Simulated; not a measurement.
# Changed inputs in constrained RPA: Tl2TcCl6 (started from the K2PtCl6 type) (Fm-3m)

Wanted: the sensitivity and cost of U and J for Tl2TcCl6 (started from the K2PtCl6 type) (Fm-3m).

Main program and level: unnamed code; constrained RPA on PBE, plane waves, PAW.

The structure was built from a prototype and need not be the compound's stable phase.

### 1. The structure

Symmetry: Fm-3m, No. 225, cubic system. Conventional cell: a = 9.961 Å, b = 9.961 Å, c = 9.961 Å, α = 90.00°, β = 90.00°, γ = 90.00°. Tl has 12 Cl at 3.52 Å nearest. Nearest to Tc lie 6 Cl at 2.35 Å. Nearest to Cl lie 1 Tc at 2.35 Å. Farther neighbours and most contacts between anions are not listed.

Coordinates:

```cif
data_structure
_symmetry_space_group_name_H-M 'P 1'
_symmetry_Int_Tables_number 1
_cell_length_a 7.0435
_cell_length_b 7.0435
_cell_length_c 7.0435
_cell_angle_alpha 60.000
_cell_angle_beta 60.000
_cell_angle_gamma 60.000
_cell_volume 247.09
loop_
_atom_site_label
_atom_site_type_symbol
_atom_site_fract_x
_atom_site_fract_y
_atom_site_fract_z
_atom_site_occupancy
Tl1 Tl 0.25000 0.25000 0.25000 1
Tl2 Tl 0.75000 0.75000 0.75000 1
Tc3 Tc 0.00000 0.00000 0.00000 1
Cl4 Cl 0.23598 0.23598 0.76402 1
Cl5 Cl 0.76402 0.76402 0.23598 1
Cl6 Cl 0.23598 0.76402 0.23598 1
Cl7 Cl 0.76402 0.23598 0.76402 1
Cl8 Cl 0.76402 0.23598 0.23598 1
Cl9 Cl 0.23598 0.76402 0.76402 1
```

The structure was relaxed with PBE. The structure type comes from a generator and need not be one that this composition takes. The structure was generated from a model, not taken from a measurement. The runs that relaxed it are not among those shown. The program's search for lower electronic states was switched off, so nothing shows that the state found is the lowest. Spin-orbit coupling is left out unless a step names it. The default PAW set here is soft_2. Its files were made with PBE.

### 2. Base: Tc t2g, bands v2 to c1, 2×2×2 mesh, medium accuracy

Constrained RPA screens the interaction with every transition except those inside the target bands, which a later many-body model would treat itself.

Input file input.yaml:

```yaml
crystal:
  lattice:
    - [4.98051154, 0.0, 4.98051154]
    - [4.98051154, 4.98051154, 0.0]
    - [0.0, 4.98051154, 4.98051154]
  atoms:
    - { symbol: Tl, position: [0.25, 0.25, 0.25] }
    - { symbol: Tl, position: [0.75, 0.75, 0.75] }
    - { symbol: Tc, position: [0.0, 0.0, 0.0] }
    - { symbol: Cl, position: [0.23597995, 0.23597995, 0.76402005] }
    - { symbol: Cl, position: [0.76402005, 0.76402005, 0.23597995] }
    - { symbol: Cl, position: [0.23597995, 0.76402005, 0.23597995] }
    - { symbol: Cl, position: [0.76402005, 0.23597995, 0.76402005] }
    - { symbol: Cl, position: [0.76402005, 0.23597995, 0.23597995] }
    - { symbol: Cl, position: [0.23597995, 0.76402005, 0.76402005] }
kpoints:
  mp_grid: { grid: [4, 4, 4] }
hamiltonian:
  xc: pbe
scf:
  occupations: { method: gaussian, width: 0.08 }
  n_extra_bands: 19
  max_iter: 150
  lower_state_search: "off"
output:
  crpa:
    kmesh: [2, 2, 2]
    target_bands: [v2, c1]
    projections: [{ species: Tc, l: d, shell: 4, orbitals: [dxz, dyz, dxy] }]
  local_orbitals:
    kmesh: [4, 4, 4]
    orbitals: [{ species: Tc, l: d, shell: 4, orbitals: [dxz, dyz, dxy] }]
    window: { bands: [v2, c1] }
    seedname: lo
```

Launch:

```console
$ dft run input.yaml --threads 4 --pin off --max-ram 14745MiB --backend cpu --events-out ev --progress --plain --runs-dir out
```

Numbers of over 12 decimals in the logs are rounded to 6 here.

What it wrote:

```text
scf.n_extra_bands = 19 over 42 filled bands (N_el = 83.0): the run solves 61 bands
Engine: dft, aarch64-unknown-linux-gnu
Pseudopotentials: kind: paw
Pseudopotential: Tl, paw, valence charge 13, recommended cutoff 420 eV (normal), Tl.paw
Pseudopotential: Tc, paw, valence charge 15, recommended cutoff 500 eV (normal), Tc.paw
Pseudopotential: Cl, paw, valence charge 7, recommended cutoff 420 eV (normal), Cl.paw
Functional definition: PBE
  parameter kappa = 0.804
  parameter beta = 0.066725
  exchange = pbe_x(kappa = kappa, mu = beta*pi^2/3)
  correlation = pbe_c(beta = beta)
Crystal: 9 atoms, lattice volume = 247.088 Å³
Basis set: ecut = 500 eV, 6231 PW (Γ)
Bands: 61, of which v1, the nominal top of the filled ones, is band 42 counted from 1 (41 counted from 0)
Symmetry: 48 space group operations
Space group: Fm-3m (ITA 225), of the structure as read, at distance tolerance 6.3e-5 Å
k-points: 8 of 64
Non-local potential: Tl, projectors of the file, l = 0: 2, l = 1: 2, l = 2: 2, l = 3: 1
Non-local potential: Tc, projectors of the file, l = 0: 3, l = 1: 3, l = 2: 2, l = 3: 2
Non-local potential: Cl, projectors of the file, l = 0: 2, l = 1: 2, l = 2: 2
PAW form: soft (Blöchl's): semilocal exchange-correlation on the pseudo side does not see the compensation charge
PAW one-centre angular grid: Tl, 590 points (default); XC on 64 Gauss nodes
PAW one-centre angular grid: Tc, 590 points (default); XC on 64 Gauss nodes
PAW one-centre angular grid: Cl, 110 points (default); XC on 64 Gauss nodes
Initial density: superposition of atomic densities (chi_scale 0.1, normalization cell, long waves kept (reshape's long-wave potential 0.06 eV rms))
Initial wavefunctions: pseudopotential atomic-orbital guess
Functional: x = pbe(κ = 0.804, μ = 0.219515), c = pbe(β = 0.066725)
SCF iter   1: F=—  HF=-34776.341015 eV  |F-HF|=—  |Δ(HF+E_count)|=         —  Δρ=7.56e-2  dr2=3.37e1  ethr=3.10e-3  ⟨swp⟩=5.2  Hψ=1843  notcnv=0  defer=68
preconditioner: auto → LDOS  [metal: Δε(μ)=0.044 eV  Ē_g=13.535 eV  σ=0.080 eV  W_gap=0.29  n_scr=58 (ndim 8)  ℏωp=20.5 eV  f_vac=0.013  D(μ)=14.69/eV (n_scr^D=168)  β→1.0]
SCF iter   2: F=—  HF=-34772.687681 eV  |F-HF|=—  |Δ(HF+E_count)|=    3.65e0  Δρ=5.95e-2  dr2=1.16e1  ethr=3.10e-3  ⟨swp⟩=3.0  Hψ=1005  notcnv=0  defer=79
SCF iter   3: F=—  HF=-34772.006250 eV  |F-HF|=—  |Δ(HF+E_count)|=   6.81e-1  Δρ=4.07e-2  dr2=9.24e0  ethr=3.10e-3  ⟨swp⟩=3.0  Hψ=944  notcnv=0  defer=80
SCF iter   4: F=—  HF=-34771.169673 eV  |F-HF|=—  |Δ(HF+E_count)|=   8.37e-1  Δρ=2.61e-2  dr2=3.09e0  ethr=3.10e-3  ⟨swp⟩=3.0  Hψ=782  notcnv=0  defer=80
SCF iter   5: F=—  HF=-34770.933622 eV  |F-HF|=—  |Δ(HF+E_count)|=   2.36e-1  Δρ=1.28e-2  dr2=9.67e-1  ethr=3.10e-3  ⟨swp⟩=2.0  Hψ=591  notcnv=0  defer=79
SCF iter   6: F=—  HF=-34770.814219 eV  |F-HF|=—  |Δ(HF+E_count)|=   1.19e-1  Δρ=4.89e-3  dr2=7.98e-2  ethr=1.16e-3  ⟨swp⟩=2.8  Hψ=671  notcnv=0  defer=79
SCF iter   7: F=—  HF=-34770.789252 eV  |F-HF|=—  |Δ(HF+E_count)|=   2.50e-2  Δρ=8.88e-4  dr2=3.98e-3  ethr=9.62e-5  ⟨swp⟩=2.4  Hψ=815  notcnv=0  defer=79
SCF iter   8: F=—  HF=-34770.788896 eV  |F-HF|=—  |Δ(HF+E_count)|=   3.56e-4  Δρ=1.75e-4  dr2=1.04e-4  ethr=4.79e-6  ⟨swp⟩=2.2  Hψ=634  notcnv=0  defer=79
SCF iter   9: F=—  HF=-34770.788932 eV  |F-HF|=—  |Δ(HF+E_count)|=   3.64e-5  Δρ=3.17e-5  dr2=3.45e-6  ethr=1.25e-7  ⟨swp⟩=2.2  Hψ=654  notcnv=0  defer=79
SCF iter  10: F=—  HF=-34770.788933 eV  |F-HF|=—  |Δ(HF+E_count)|=   8.11e-7  Δρ=6.97e-6  dr2=1.24e-7  ethr=4.16e-9  ⟨swp⟩=2.4  Hψ=648  notcnv=0  defer=79
SCF iter  11: F=-34770.788933 eV  HF=-34770.788933 eV  |F-HF|=3.07e-9  |Δ(HF+E_count)|=   4.65e-8  Δρ=1.65e-6  dr2=6.37e-9  ethr=1.20e-10  ⟨swp⟩=12.6  Hψ=2360  notcnv=0
SCF 1 converged in 11 iterations: F = -34770.788933 eV  dr2 = 6.37e-9
[...]
NSCF: frozen V_eff on 11 k-points
NSCF: frozen V_eff on 3 k-points
[...]
cRPA screening: q 1/8
cRPA screening: q 2/8
cRPA screening: q 6/8 (q-point 4)
SCF converged after 11 iterations
Free energy (F): -34770.788933 eV
Harris-Foulkes:  -34770.788933 eV  (|F-HF|=3.07e-9)
Internal energy: -34770.736094 eV  (E = F + TS)
E sigma→0 (E₀):  -34770.762513 eV
Entropy (-TS):   -0.052839 eV (-5.871 meV/atom)
Fermi energy:    4.762386 eV
--- Per-component energies (eV) ---
  E_band       = -500.298493
  E_kinetic    = 2245.715457
  E_local      = -6317.223603  (includes V_loc(G=0)·N_el)
  E_nonlocal   = 1093.721528
  E_hartree    = 2210.630391
  E_xc         = -1339.646417
  E_vxc        = -1304.824619  (∫ρ·V_xc dr)
  E_paw        = -27557.226837  (= ΣΔE_a)
  E_vpaw       = -638.952407  (= ΣTr[D̂ρ^β])
  E_aug_tail   = 0.000223  (compensation charges beyond the density's cutoff)
  E_ewald      = -5106.706836
  E_smearing   = -0.052839  (= −TS)
  E_closure    = 0.000000  (closes the sum)
  Σ components = -34770.788933   (vs F -34770.788933, Δ=0.00e0)
--- Band table (eV; the first three rows and the last of 8) ---
  k-point 0: bands = [... 38 lower, 3.1478, 3.1478, 4.3768, 4.3768, 4.3768, 7.6926, 7.6926, 9.7752, ... 15 higher]
  k-point 1: bands = [... 38 lower, 2.9831, 3.0440, 4.5405, 4.5405, 4.5907, 7.5489, 7.5489, 8.8391, ... 15 higher]
  k-point 2: bands = [... 38 lower, 2.8099, 2.8983, 4.6780, 4.6780, 4.8459, 7.4268, 7.4268, 8.0151, ... 15 higher]
  k-point 7: bands = [... 38 lower, 2.8725, 2.8725, 4.8649, 4.8649, 4.9529, 7.0425, 7.4956, 7.9837, ... 15 higher]
--- cRPA (band scheme, projected local orbitals): target bands 41..43 (1-based), 3 Wannier function(s), 2×2×2 mesh, 86 bands' worth read of 91 solved, ecut_chi 136.0 eV, v(q+G=0) probe_charge, pair densities all_electron ---
  χ-basis size per q: N_G = 886..894
  window electrons = 3.0000, filled by tetrahedron_uncorrected; constrained ε̄⁻¹(q = 0, 0) head = 0.227551; min gauge Gram eig = 0.6257
  Kanamori averages over each shell's own Wannier functions (sites counted from 0, functions from 1):
    Site 2, 4D, 3 of 5 d orbitals (Wannier functions 1, 2, 3; wannier90's mr 2, 3, 5):
      screened: U = 2.7310 eV, U' = 2.1711 eV, J = 0.2418 eV
      screened, to within: U = 7.0e-3 eV, U' = 7.0e-3 eV, J = 5.6e-4 eV
      bare: V = 10.7463 eV, V' = 9.9155 eV, J = 0.3533 eV
  Hermiticity witness max|P − P†| over intra, direct and exchange elements: 1.24e-14 eV (screened), 1.52e-26 eV (bare)
  Reality witness max|Im| over intra, direct and exchange elements: 8.34e-17 eV (screened), 3.85e-16 eV (bare)
```

It took 38 s on 4 threads of Arm Neoverse V1, shared host; peak memory 1.3 GiB.

The column dr2 measures how far the density is from self-consistency, as an energy; F and HF (Harris–Foulkes) agree once it is small.

Numbers from this step:

* U: 2.731 eV
* U prime (inter-orbital): 2.171 eV
* J: 0.2418 eV
* bare V: 10.75 eV
* bare J: 0.3533 eV
* stated bound on U: 0.006932 eV
* U over bare V: 0.2541
* electrons in the window: 3.000
* head of the constrained inverse dielectric matrix: 0.2276
* least eigenvalue of the projection's overlap: 0.6257
* target functions: 3
* bands in the sums: 86
* r.m.s. miss of the model bands: 9.31e-4 eV
* width of the target bands: 0.5802 eV
* weight of the projected orbitals in the window: 0.6889

On the Tc t2g shell, screening brings the on-site interaction from 10.7 eV down to U = 2.73 eV.

### 3. Changed: 4×4×4 mesh

Edit input.yaml of step 2 so:

```diff
@@ -26,9 +26,4 @@
   crpa:
-    kmesh: [2, 2, 2]
+    kmesh: [4, 4, 4]
     target_bands: [v2, c1]
     projections: [{ species: Tc, l: d, shell: 4, orbitals: [dxz, dyz, dxy] }]
-  local_orbitals:
-    kmesh: [4, 4, 4]
-    orbitals: [{ species: Tc, l: d, shell: 4, orbitals: [dxz, dyz, dxy] }]
-    window: { bands: [v2, c1] }
-    seedname: lo
```

What it wrote:

```text
[...]
Crystal: 9 atoms, lattice volume = 247.088 Å³
Basis set: ecut = 500 eV, 6231 PW (Γ)
Bands: 61, of which v1, the nominal top of the filled ones, is band 42 counted from 1 (41 counted from 0)
Symmetry: 48 space group operations
[...]
k-points: 8 of 64
[...]
SCF iter   1: F=—  HF=-34776.341015 eV  |F-HF|=—  |Δ(HF+E_count)|=         —  Δρ=7.56e-2  dr2=3.37e1  ethr=3.10e-3  ⟨swp⟩=5.2  Hψ=1843  notcnv=0  defer=68
[...]
SCF iter  11: F=-34770.788933 eV  HF=-34770.788933 eV  |F-HF|=3.07e-9  |Δ(HF+E_count)|=   4.65e-8  Δρ=1.65e-6  dr2=6.37e-9  ethr=1.20e-10  ⟨swp⟩=12.6  Hψ=2360  notcnv=0
SCF 1 converged in 11 iterations: F = -34770.788933 eV  dr2 = 6.37e-9
[...]
NSCF: frozen V_eff on 8 k-points
[...]
cRPA screening: q 1/64
cRPA screening: q 2/64
cRPA screening: q 10/64 (q-point 3)
cRPA screening: q 14/64 (q-point 6)
cRPA screening: q 20/64 (q-point 7)
cRPA screening: q 44/64 (q-point 8)
cRPA screening: q 56/64 (q-point 11)
cRPA screening: q 59/64 (q-point 28)
SCF converged after 11 iterations
Free energy (F): -34770.788933 eV
[...]
Internal energy: -34770.736094 eV  (E = F + TS)
E sigma→0 (E₀):  -34770.762513 eV
Entropy (-TS):   -0.052839 eV (-5.871 meV/atom)
Fermi energy:    4.762386 eV
[...]
--- Band table (eV; the first three rows and the last of 8) ---
  k-point 0: bands = [... 38 lower, 3.1478, 3.1478, 4.3768, 4.3768, 4.3768, 7.6926, 7.6926, 9.7752, ... 15 higher]
  k-point 1: bands = [... 38 lower, 2.9831, 3.0440, 4.5405, 4.5405, 4.5907, 7.5489, 7.5489, 8.8391, ... 15 higher]
  k-point 2: bands = [... 38 lower, 2.8099, 2.8983, 4.6780, 4.6780, 4.8459, 7.4268, 7.4268, 8.0151, ... 15 higher]
  k-point 7: bands = [... 38 lower, 2.8725, 2.8725, 4.8649, 4.8649, 4.9529, 7.0425, 7.4956, 7.9837, ... 15 higher]
[...]
bands read: the sum over 86 bands ends inside a degenerate multiplet in 6 slots, whose members it reads at an even weight; the widest, k=27: bands 86 to 87 (counted from 1) at 1/2 each
  χ-basis size per q: N_G = 881..896
[...]
Site 2, 4D, 3 of 5 d orbitals (Wannier functions 1, 2, 3; wannier90's mr 2, 3, 5):
      screened: U = 2.7206 eV, U' = 2.1669 eV, J = 0.2394 eV
      screened, to within: U = 7.2e-3 eV, U' = 7.2e-3 eV, J = 5.7e-4 eV
      bare: V = 10.5761 eV, V' = 9.7508 eV, J = 0.3506 eV
[...]
```

Run time: 5.2 min. Hardware: 4 threads; peak memory 1.9 GiB; 20 min of CPU time.

Numbers from this step:

```yaml
u: 2.721 eV
u_prime_inter_orbital: 2.167 eV
j: 0.2394 eV
bare_v: 10.58 eV
bare_j: 0.3506 eV
stated_bound_on_u: 0.007147 eV
u_over_bare_v: 0.2572
electrons_in_the_window: 3.000
head_of_the_constrained_inverse_dielectric_matrix: 0.2535
least_eigenvalue_of_the_projection_s_overlap: 0.6257
target_functions: 3
bands_in_the_sums: 86
width_of_the_target_bands: 0.5802 eV
weight_of_the_projected_orbitals_in_the_window: 0.6889
```

On the Tc t2g shell, screening brings the on-site interaction from 10.6 eV down to U = 2.72 eV.

### 4. Changed: accuracy high

Edit input.yaml of step 3 so:

```diff
@@ -26,4 +26,5 @@
   crpa:
-    kmesh: [4, 4, 4]
+    kmesh: [2, 2, 2]
     target_bands: [v2, c1]
     projections: [{ species: Tc, l: d, shell: 4, orbitals: [dxz, dyz, dxy] }]
+    accuracy: high
```

What it wrote:

```text
[...]
Crystal: 9 atoms, lattice volume = 247.088 Å³
Basis set: ecut = 500 eV, 6231 PW (Γ)
Bands: 61, of which v1, the nominal top of the filled ones, is band 42 counted from 1 (41 counted from 0)
Symmetry: 48 space group operations
[...]
k-points: 8 of 64
[...]
k-point 7: bands = [... 38 lower, 2.8725, 2.8725, 4.8649, 4.8649, 4.9529, 7.0425, 7.4956, 7.9837, ... 15 higher]
[...]
χ-basis size per q: N_G = 886..894
[...]
Site 2, 4D, 3 of 5 d orbitals (Wannier functions 1, 2, 3; wannier90's mr 2, 3, 5):
      screened: U = 2.7318 eV, U' = 2.1716 eV, J = 0.2419 eV
      screened, to within: U = 3.3e-4 eV, U' = 3.3e-4 eV, J = 3.5e-5 eV
      bare: V = 10.7463 eV, V' = 9.9155 eV, J = 0.3533 eV
[...]
[key lines of the parts left out:]
SCF converged after 11 iterations
Free energy (F): -34770.788933 eV
Fermi energy:    4.762386 eV
```

The job ended after 59 s (4 threads; peak memory 1.5 GiB).

This step gave:

| Property | Result |
| --- | --- |
| U | 2.732 eV |
| U prime (inter-orbital) | 2.172 eV |
| J | 0.2419 eV |
| bare V | 10.75 eV |
| bare J | 0.3533 eV |
| stated bound on U | 3.27e-4 eV |
| U over bare V | 0.2542 |
| electrons in the window | 3.000 |
| head of the constrained inverse dielectric matrix | 0.2276 |
| least eigenvalue of the projection's overlap | 0.6257 |
| target functions | 3 |
| bands in the sums | 86 |
| width of the target bands | 0.5802 eV |
| weight of the projected orbitals in the window | 0.6889 |

On the Tc t2g shell, screening brings the on-site interaction from 10.7 eV down to U = 2.73 eV.

### 5. Changed: sums over states

Edit input.yaml of step 4 so:

```diff
@@ -29,2 +29,4 @@
     projections: [{ species: Tc, l: d, shell: 4, orbitals: [dxz, dyz, dxy] }]
-    accuracy: high
+    accuracy: sum_over_states
+    n_empty_bands: 168
+    ecut_chi: 70
```

What it wrote:

```text
[...]
Crystal: 9 atoms, lattice volume = 247.088 Å³
Basis set: ecut = 500 eV, 6231 PW (Γ)
Bands: 61, of which v1, the nominal top of the filled ones, is band 42 counted from 1 (41 counted from 0)
Symmetry: 48 space group operations
[...]
k-points: 8 of 64
[...]
χ-basis size per q: N_G = 331..342
[...]
U and J over all bands: no bound (output.crpa.accuracy: sum_over_states); those below are of the sums over the bands read on the sphere of ecut_chi, with what the atoms add
[...]
Site 2, 4D, 3 of 5 d orbitals (Wannier functions 1, 2, 3; wannier90's mr 2, 3, 5):
      screened: U = 2.7891 eV, U' = 2.1691 eV, J = 0.2683 eV
      bare: V = 10.7463 eV, V' = 9.9155 eV, J = 0.3533 eV
[...]
[key lines of the parts left out:]
SCF converged after 11 iterations
Free energy (F): -34770.788933 eV
Fermi energy:    4.762386 eV
```

It took 14 s on 4 threads; peak memory 1.3 GiB.

This variant gives U = 2.79 eV against 2.73 eV. It is a finite sum over empty states with no bound on its error and stays out of the table below.

### 6. Changed: a keyword of another program

Edit input.yaml of step 5 so:

```diff
@@ -29,4 +29,2 @@
     projections: [{ species: Tc, l: d, shell: 4, orbitals: [dxz, dyz, dxy] }]
-    accuracy: sum_over_states
-    n_empty_bands: 168
-    ecut_chi: 70
+    LDISENTANGLED: 1
```

What it wrote:

```text
Error: YAML parse error: error: line 30 column 5: unknown field `LDISENTANGLED`, expected one of accuracy, bounded_pairs, pair_densities, n_empty_bands, n_guard_bands, ecut_chi, kmesh, target_bands, projections
  --> <input>:30:5
   |
28 |     target_bands: [v2, c1]
29 |     projections: [{ species: Tc, l: d, shell: 4, orbitals: [dxz, dyz,…
30 |     LDISENTANGLED: 1
   |     ^ unknown field `LDISENTANGLED`, expected one of accuracy, bounded_pairs, pair_densities, n_empty_bands, n_guard_bands, ecut_chi, kmesh, target_bands, projections
```

The job ended after 0.02 s (4 threads; peak memory 0.023 GiB).

The input was rejected at the start.

The program's message: “Error: YAML parse error: error: line 30 column 5: unknown field `LDISENTANGLED`, expected one of accuracy, bounded_pairs, pair_densities, n_empty_bands, n_guard_bands, ecut_chi, kmesh, target_bands, p …”

The fault put into this input: a keyword of another program.

(Continued in part 2 of 2.)

[Paths, hosts, dates, memory and timing lines, banners, echoed tables and standing remarks are left out of the program output.]

[Logs are printed without paths, hosts, clocks, repeated set-up lines and the standing remarks that a program may print on its own settings, such as how far it seeks lower states.]

[Runs of the session that timed out or met a known fault of the program may be left out.]

[Hosts, paths, dates, database ids (printed as entryN), source tags and the programs' standing remarks are cut or masked in the printed files.]
